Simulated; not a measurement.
# Molecular dynamics of a frame of liquid (Cs,Li)F from 1000 K, run at 300 K (112 atoms), part 2 of 3

How do the atoms of a frame of liquid (Cs,Li)F from 1000 K, run at 300 K (112 atoms) move, and what local order do they keep?

Kohn-Sham DFT, RPBE, PAW (set soft_2), plane waves.

The cell: 22 Cs, 34 Li and 56 F. The network of bonds at the start is that of the classical potential that made the cell. The cell was made at 1000 K but the dynamics is set to 300 K: the trajectory isn't one at 1000 K. The ion parameters were fitted for water, not for melts. Sampling is at Γ alone, for a cell whose shortest periodic width is 13 Å.

So far. Step 2 (Single point at the start): The r.m.s. force component of 0.46 eV/Å sets the starting point.

## (3) Dynamics started at 300 K

A Langevin thermostat couples each atom to a heat bath, at the price of damped dynamics. The time step is 1.0 fs.

Input file input.yaml:

```yaml
crystal:
  lattice:
    - [13.34624, 0.0, 0.0]
    - [0.0, 13.34624, 0.0]
    - [0.0, 0.0, 13.34624]
  atoms:
    [... the 112 atom lines of step 2 ...]
kpoints:
  mp_grid: { grid: [1, 1, 1] }
hamiltonian:
  xc: rpbe
scf:
  occupations: { method: fixed }
output:
  forces: true
md:
  timestep: 1.0
  n_steps: 140
  ensemble: nvt_langevin
  temperature: 300
  initial_velocities: maxwell_boltzmann
  seed: 9046
```

Command:

```bash
dft run input.yaml --threads 4 --pin off --max-ram 8192MiB --backend cpu --events-out ev --progress --plain --runs-dir out
```

Numbers of over 12 decimals in the logs are rounded to 6 here.

The program printed:

```text
Warning: md: disabling space-group detection — thermal motion breaks the input geometry's symmetry, so no spatial operation reduces the k-mesh or symmetrises the density; time reversal is kept, so that k and −k are solved as one point where they differ and the mesh holds both, and exact exchange and, on two spinor components, a DFT+U term hold to it where the run has them: [...]
[...]
Crystal: 112 atoms, lattice volume = 2377.261 Å³
Basis set: ecut = 420 eV, 46585 PW (Γ), exchange–correlation on 180×180×180 points (8 copies of the dense FFT grid, shifted against one another)
Bands: 458, of which v1, the nominal top of the filled ones, is band 346 counted from 1 (345 counted from 0)
Symmetry: 1 space group operations
k-points: 1
[...]
SCF iter   1: F=—  HF=-177475.539604 eV  |F-HF|=—  |Δ(HF+E_count)|=         —  Δρ=4.24e-3  dr2=4.59e-1  ethr=1.77e-3  ⟨swp⟩=6.0  Hψ=1442  notcnv=0  defer=109
[...]
SCF iter   9: F=-177475.435143 eV  HF=-177475.435143 eV  |F-HF|=5.68e-9  |Δ(HF+E_count)|=   5.09e-7  Δρ=1.29e-6  dr2=3.62e-8  ethr=1.45e-11  ⟨swp⟩=4.0  Hψ=1388  notcnv=0
SCF 1 converged in 9 iterations: F = -177475.435143 eV  dr2 = 3.62e-8
[...]
md step     0: t =     0.00 fs  T =   297.3 K  F+E_penalty+E_count = -177475.43514340 eV  E_kin = 4.304358 eV  (9 SCF iters)
[... from here on, the SCF cycles and remarks between the steps are left out ...]
md step     1: t =     1.00 fs  T =   294.8 K  F+E_penalty+E_count = -177475.39597970 eV  E_kin = 4.268266 eV  (7 SCF iters)
md step     2: t =     2.00 fs  T =   293.9 K  F+E_penalty+E_count = -177475.38224375 eV  E_kin = 4.254938 eV  (7 SCF iters)
md step     3: t =     3.00 fs  T =   300.8 K  F+E_penalty+E_count = -177475.39333540 eV  E_kin = 4.354095 eV  (7 SCF iters)
md step     4: t =     4.00 fs  T =   304.5 K  F+E_penalty+E_count = -177475.42791175 eV  E_kin = 4.407937 eV  (7 SCF iters)
md step     5: t =     5.00 fs  T =   310.3 K  F+E_penalty+E_count = -177475.48571949 eV  E_kin = 4.492253 eV  (5 SCF iters)
md step     6: t =     6.00 fs  T =   316.5 K  F+E_penalty+E_count = -177475.56527368 eV  E_kin = 4.581335 eV  (5 SCF iters)
md step     7: t =     7.00 fs  T =   320.3 K  F+E_penalty+E_count = -177475.66741684 eV  E_kin = 4.637244 eV  (5 SCF iters)
md step     8: t =     8.00 fs  T =   326.5 K  F+E_penalty+E_count = -177475.78945433 eV  E_kin = 4.726133 eV  (5 SCF iters)
md step     9: t =     9.00 fs  T =   332.2 K  F+E_penalty+E_count = -177475.92595002 eV  E_kin = 4.809941 eV  (5 SCF iters)
md step    10: t =    10.00 fs  T =   337.9 K  F+E_penalty+E_count = -177476.07684884 eV  E_kin = 4.891755 eV  (7 SCF iters)
md step    11: t =    11.00 fs  T =   356.1 K  F+E_penalty+E_count = -177476.25032805 eV  E_kin = 5.155235 eV  (5 SCF iters)
md step    12: t =    12.00 fs  T =   371.7 K  F+E_penalty+E_count = -177476.45001563 eV  E_kin = 5.381364 eV  (5 SCF iters)
md step    13: t =    13.00 fs  T =   377.0 K  F+E_penalty+E_count = -177476.66213548 eV  E_kin = 5.458316 eV  (5 SCF iters)
md step    14: t =    14.00 fs  T =   391.4 K  F+E_penalty+E_count = -177476.88007098 eV  E_kin = 5.665828 eV  (5 SCF iters)
md step    15: t =    15.00 fs  T =   400.3 K  F+E_penalty+E_count = -177477.10262320 eV  E_kin = 5.795492 eV  (5 SCF iters)
md step    16: t =    16.00 fs  T =   400.2 K  F+E_penalty+E_count = -177477.32530105 eV  E_kin = 5.794063 eV  (5 SCF iters)
md step    17: t =    17.00 fs  T =   414.1 K  F+E_penalty+E_count = -177477.55016276 eV  E_kin = 5.995248 eV  (5 SCF iters)
md step    18: t =    18.00 fs  T =   438.6 K  F+E_penalty+E_count = -177477.77854558 eV  E_kin = 6.350143 eV  (5 SCF iters)
md step    19: t =    19.00 fs  T =   455.7 K  F+E_penalty+E_count = -177478.00898678 eV  E_kin = 6.597273 eV  (5 SCF iters)
md step    20: t =    20.00 fs  T =   470.9 K  F+E_penalty+E_count = -177478.23948086 eV  E_kin = 6.817807 eV  (7 SCF iters)
md step    21: t =    21.00 fs  T =   485.4 K  F+E_penalty+E_count = -177478.47016929 eV  E_kin = 7.027596 eV  (5 SCF iters)
md step    22: t =    22.00 fs  T =   504.5 K  F+E_penalty+E_count = -177478.69654137 eV  E_kin = 7.303930 eV  (5 SCF iters)
md step    23: t =    23.00 fs  T =   521.4 K  F+E_penalty+E_count = -177478.91527059 eV  E_kin = 7.547929 eV  (5 SCF iters)
[...]
md step   133: t =   133.00 fs  T =   401.8 K  F+E_penalty+E_count = -177483.98401380 eV  E_kin = 5.816418 eV  (5 SCF iters)
md step   134: t =   134.00 fs  T =   397.0 K  F+E_penalty+E_count = -177484.01615749 eV  E_kin = 5.748033 eV  (5 SCF iters)
md step   135: t =   135.00 fs  T =   387.9 K  F+E_penalty+E_count = -177484.03923619 eV  E_kin = 5.616245 eV  (5 SCF iters)
md step   136: t =   136.00 fs  T =   398.9 K  F+E_penalty+E_count = -177484.04971059 eV  E_kin = 5.775072 eV  (5 SCF iters)
md step   137: t =   137.00 fs  T =   409.3 K  F+E_penalty+E_count = -177484.04965852 eV  E_kin = 5.925341 eV  (5 SCF iters)
md step   138: t =   138.00 fs  T =   405.6 K  F+E_penalty+E_count = -177484.04237616 eV  E_kin = 5.872212 eV  (5 SCF iters)
md step   139: t =   139.00 fs  T =   401.8 K  F+E_penalty+E_count = -177484.03206333 eV  E_kin = 5.817610 eV  (5 SCF iters)
md step   140: t =   140.00 fs  T =   400.3 K  F+E_penalty+E_count = -177484.02022825 eV  E_kin = 5.794769 eV  (7 SCF iters)
SCF converged after 7 iterations
Free energy (F): -177484.020228 eV
[...]
Internal energy: -177484.020228 eV  (E = F + TS)
E sigma→0 (E₀):  -177484.020228 eV
Fermi energy:    0.626643 eV
[...]
--- Forces (eV/Å), atoms counted from 1 ---
  atom   1  Cs     0.17371725    -0.04278818     0.09022247
  atom   2  Cs     0.48356853     0.17549666     0.46142481
  atom   3  Cs    -0.47540563     0.17337618    -0.14710084
  atom   4  Cs     0.10689088    -0.15169904     0.17661020
  atom   5  Cs    -0.08757740    -0.21076903     0.11549553
  atom   6  Cs    -0.00715517     0.00862714     0.18301462
  atom   7  Cs     0.28083762    -0.06056514    -0.54215817
  atom   8  Cs     0.26394558    -0.02113450    -0.10845698
  atom   9  Cs    -0.14316892     0.12171246    -0.67336106
  atom  10  Cs     0.04718161    -0.22041443     0.34954988
  atom  11  Cs     0.36911166    -0.35235199     0.02405406
  atom  12  Cs    -0.32822757     0.35674020     0.49282922
  atom  13  Cs    -0.06036948     0.51148368     0.29533071
  atom  14  Cs    -0.39445865     0.14043538     0.34927677
[...]
atom 111  F      0.56966530    -0.19634640     0.14983499
  atom 112  F     -0.03400858    -0.66739264     0.44187949
  max |Σ_I F_I| component: 5.63e-5 eV/Å
--- MD trajectory: 140 steps, t = 0.0 → 140.0 fs ---
  final state: T = 400.3 K   F+E_penalty+E_count = -177484.02022825 eV   E_kin = 5.794769 eV
```

Elapsed: 36 min, on 4 threads of Arm Neoverse V2, shared host; peak memory 3.1 GiB.

The program notes that it switched symmetry off.

The trajectory, sampled:

```
time (fs)  T (K)  potential (meV/atom)
      0.0    297                   0.0
      9.0    332                  -4.4
     19.0    456                 -23.0
     28.0    565                 -39.2
     37.0    545                 -41.8
     47.0    497                 -42.0
     56.0    486                 -50.0
     65.0    485                 -56.6
     75.0    429                 -59.3
     84.0    414                 -60.9
     93.0    416                 -63.8
    103.0    412                 -69.5
    112.0    398                 -70.8
    121.0    396                 -71.8
    131.0    408                 -75.7
    140.0    400                 -76.7
```

Mean square displacement from the first frame to the last: Cs 0.070 Å², Li 0.37 Å², F 0.33 Å².

Mean square displacement against time lag:

```
time lag (fs)  Cs (Å²)   F (Å²)  Li (Å²)
          1.0   7.5e-6   5.6e-5   1.8e-4
          3.0   6.7e-5   5.1e-4  0.00157
          6.0   2.6e-4  0.00202  0.00622
          9.0   5.9e-4  0.00451   0.0137
         12.0  0.00104  0.00794   0.0237
         15.0  0.00161   0.0123   0.0357
         18.0  0.00229   0.0174   0.0493
         21.0  0.00308   0.0233   0.0638
         24.0  0.00398   0.0298   0.0788
         26.0  0.00463   0.0345   0.0887
         29.0  0.00569   0.0419    0.103
         32.0  0.00685   0.0498    0.117
         35.0  0.00810   0.0580    0.129
         38.0  0.00943   0.0664    0.140
         41.0   0.0108   0.0750    0.150
         44.0   0.0123   0.0837    0.158
         47.0   0.0139   0.0923    0.164
         49.0   0.0150   0.0981    0.168
         52.0   0.0166    0.107    0.174
         55.0   0.0184    0.115    0.179
         58.0   0.0202    0.124    0.184
         61.0   0.0220    0.132    0.189
         64.0   0.0239    0.140    0.195
         67.0   0.0258    0.149    0.201
         70.0   0.0278    0.157    0.208
```

Over the second half of 140 fs the temperature averages 412 K with swings of 13 K r.m.s. From first frame to last Li has the largest mean square displacement, 0.37 Å² at the end; the farthest move is 1.19 Å. The mean temperature of 412 K lies well off the 300 K of the input, so the thermostat hasn't yet brought the run to equilibrium. The count of bonds goes from 269 in the first frame to 273 in the last, by one set of cutoffs: 17 pairs passed out of them and 21 came within. The run spans 0.14 ps, too short for its means to be equilibrium values.

## (4) Distances and neighbours late in the run

The g(r) is a mean over the second half; what follows it is taken at the last frame.

Bonds before and after, by the cutoffs listed below:

```
pair  bonds before  bonds after  mean before (Å)  mean after (Å)  spread before (Å)  spread after (Å)
F-Li           122          124            2.112           1.978              0.135             0.161
F-Cs           147          149            3.135           3.234              0.364             0.354
```

Density 2.95 g/cm³, 21.23 Å³ an atom.

Mean of 16 frames. Pair distribution functions g(r), in bins of 0.2 Å:

```
r (Å)  total   F-F  F-Li  F-Cs  Li-Li  Li-Cs  Cs-Cs
 1.60   0.11  0.00  0.37  0.00   0.00   0.00   0.00
 1.80   1.86  0.00  6.14  0.00   0.00   0.00   0.00
 2.00   2.11  0.00  6.95  0.00   0.00   0.00   0.00
 2.20   0.64  0.00  2.11  0.00   0.00   0.00   0.00
 2.40   0.25  0.00  0.58  0.04   0.68   0.00   0.00
 2.60   0.43  0.19  0.34  0.42   2.17   0.00   0.00
 2.80   1.02  1.36  0.18  2.08   2.36   0.00   0.00
 3.00   1.32  1.95  0.23  2.99   1.90   0.04   0.00
 3.20   1.37  2.33  0.36  2.29   1.80   0.52   0.00
 3.40   1.23  1.94  0.41  1.24   2.20   1.36   0.33
 3.60   1.12  1.32  0.53  1.05   1.43   2.02   1.22
 3.80   1.02  0.84  0.89  0.87   1.08   1.55   2.04
 4.00   0.92  0.45  1.05  0.55   0.49   2.21   1.90
 4.20   0.91  0.69  1.23  0.44   0.48   1.30   2.01
 4.40   0.93  0.77  1.33  0.44   0.35   1.24   1.84
 4.60   0.94  0.81  1.29  0.61   0.40   1.23   1.07
 4.80   0.95  0.87  1.06  0.86   0.44   1.23   1.38
 5.00   0.89  0.81  1.00  0.97   0.70   0.93   0.39
 5.20   1.04  0.96  1.00  1.41   1.15   0.77   0.48
 5.40   0.98  0.94  0.81  1.45   1.15   0.63   0.90
 5.60   0.93  1.01  0.88  1.09   1.00   0.62   0.61
 5.80   1.06  1.25  0.91  1.23   1.18   0.78   0.90
 6.00   1.00  1.14  0.80  1.27   0.83   0.95   0.82
 6.20   0.98  1.10  0.94  0.94   0.97   0.90   0.99
 6.40   1.02  1.14  0.94  0.98   0.94   1.08   1.01
 6.60   1.08  0.96  1.01  1.15   1.16   1.34   0.97
```

Bonds by pair of elements; cutoffs follow the first minimum of g(r), held within bounds set by covalent radii, and pairs that aren't listed don't count as bonded:

```
pair A-B  cutoff (Å)  bonds  mean length (Å)  spread (Å)  shortest (Å)  B about A  A about B
    F-Li        2.46    124             1.98       0.161          1.67       2.21       3.65
    F-Cs           4    149             3.23       0.354          2.58       2.66       6.77
```

How many atoms have how many bonded neighbours:

```
element  mean   3   4   5   6  7  8  9
     Cs  6.77   0   0   3   6  7  5  1
      F  4.88   2  17  23  14  0  0  0
     Li  3.65  12  22   0   0  0  0  0
```

Bond angles (no mean is given where the spread exceeds 20°):

```
  angle  count  mean (°)  spread (°)
Cs-F-Li    281         -           -
Cs-F-Cs    168         -           -
 F-Li-F    168       110        16.4
Li-F-Li     99         -           -
```

Bond length by coordination (bonds to H left out):

```
element  coordination  atoms  mean bond length (Å)
     Cs             5      3                  3.08
     Cs             6      6                  3.19
     Cs             7      7                  3.23
     Cs             8      5                  3.29
     Cs             9      1                  3.45
      F             3      2                  2.28
      F             4     17                  2.47
      F             5     23                  2.61
      F             6     14                  2.92
     Li             3     12                  1.91
     Li             4     22                  2.00
```

First main peaks of g(r), for some of the pairs, lie near 3.2 Å (F-F), 1.9 Å (F-Li) and 3.0 Å (F-Cs). With the cutoffs above, 32 % of Cs atoms have 7, 41 % of F atoms have 5 and 65 % of Li atoms have 4 bonded neighbours.

(Continued in part 3 of 3.)

[Logs are printed without paths, hosts, clocks, repeated set-up lines and the standing remarks that a program may print on its own settings, such as how far it seeks lower states.]

[Hosts, paths, dates, database ids (printed as entryN), source tags and the programs' standing remarks are cut or masked in the printed files.]
